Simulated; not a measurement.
Records of electronic-structure calculations.

```cif
data_cdbr2
_symmetry_space_group_name_H-M 'P 1'
_symmetry_Int_Tables_number 1
_cell_length_a 3.9948
_cell_length_b 3.9948
_cell_length_c 21.1730
_cell_angle_alpha 90.000
_cell_angle_beta 90.000
_cell_angle_gamma 120.000
_cell_volume 292.61
loop_
_atom_site_label
_atom_site_type_symbol
_atom_site_fract_x
_atom_site_fract_y
_atom_site_fract_z
_atom_site_occupancy
Br1 Br 0.66667 0.33333 0.42507 1
Cd2 Cd 0.00000 0.00000 0.50000 1
Br3 Br 0.33333 0.66667 0.57493 1
_calc_subject '1T-CdBr2 monolayer in a perpendicular field'
_calc_method 'plane-wave DFT, PBE-D3(BJ), built-in PAW (and 2 further levels or steps)'
_calc_program 'unnamed code'
_calc_settings_of_one_run 'cutoff 420 eV, 12×12×1 k-mesh, smearing width 0.05 eV, 1 layers, stack 1T-CdBr2 monolayer, PAW set soft 2'
_calc_cost '11 runs, 2.5 min in all on 4 threads of Arm Neoverse V1, shared host (the runs of this entry)'
_calc_notes 'The program’s warnings: xc potential rough in thin density. Semilocal functionals give gaps that are too small, and excitons are not included. The field series itself is without spin-orbit coupling.'
_calc_gap_without_field '3.30 eV'
_calc_ionisation_energy_upper_face '7.21 eV'
_calc_electron_affinity_upper_face '3.91 eV'
_calc_equivalent_conductor_thickness_atoms_held '4.65 Å'
```

[Logs are printed without paths, hosts, clocks, repeated set-up lines and the standing remarks that a program may print on its own settings, such as how far it seeks lower states.]

[Hosts, paths, dates, database ids (printed as entryN), source tags and the programs' standing remarks are cut or masked in the printed files.]

[Maps of the electrostatic potential energy from the program leave out the sawtooth potential of an applied field or a dipole correction, so their vacuum need not be flat; planar profiles and work functions include it.]
